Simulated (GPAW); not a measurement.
```
1T-GeBr2 monolayer in an electric field
1.0
     4.06690    0.00000    0.00000
    -2.03345    3.52203    0.00000
     0.00000    0.00000   21.20860
Br Ge
2 1
Direct
  0.66667 0.33333 0.42436
  0.33333 0.66667 0.57565
  0.00000 0.00000 0.50000
# method: GPAW, PAW setups; slab in vacuum (and 2 further levels or steps)
# program: GPAW 26.7.0
# settings of one run: mode pw, cutoff 400 eV, PBE, k mesh (12, 12), fermi-dirac smearing, smearing width 0.05 eV, nbands 200, dipole on, probe 6.8 Å, vac 9 Å
# cost: 10 runs, 30 min in all on 1 thread of Intel Xeon Platinum 8259CL at 2.50GHz (Skylake/Cascade Lake), shared host (the runs of this entry)
# notes: The layer’s cell and atoms come from the relaxation; spin-orbit coupling and temperature are left out.
# work function, upper and lower face (Fermi level placed in the gap by the smearing): 5.188 and 5.196 eV
# ionisation energy from the upper face (highest filled level on the mesh): 6.61 eV
# electron affinity from the upper face (lowest empty Kohn-Sham level on the mesh): 4.26 eV
# dipole along the normal: 0.0012 e Å, near the numerical noise
# induced dipole per field: 0.382 e Å per V/Å
# out-of-plane polarisability per area, α/(ε0 A): 4.83 Å
```

[Logs are printed without paths, hosts, clocks, repeated set-up lines and the standing remarks that a program may print on its own settings, such as how far it seeks lower states.]

[Hosts, paths, dates, database ids (printed as entryN), source tags and the programs' standing remarks are cut or masked in the printed files.]
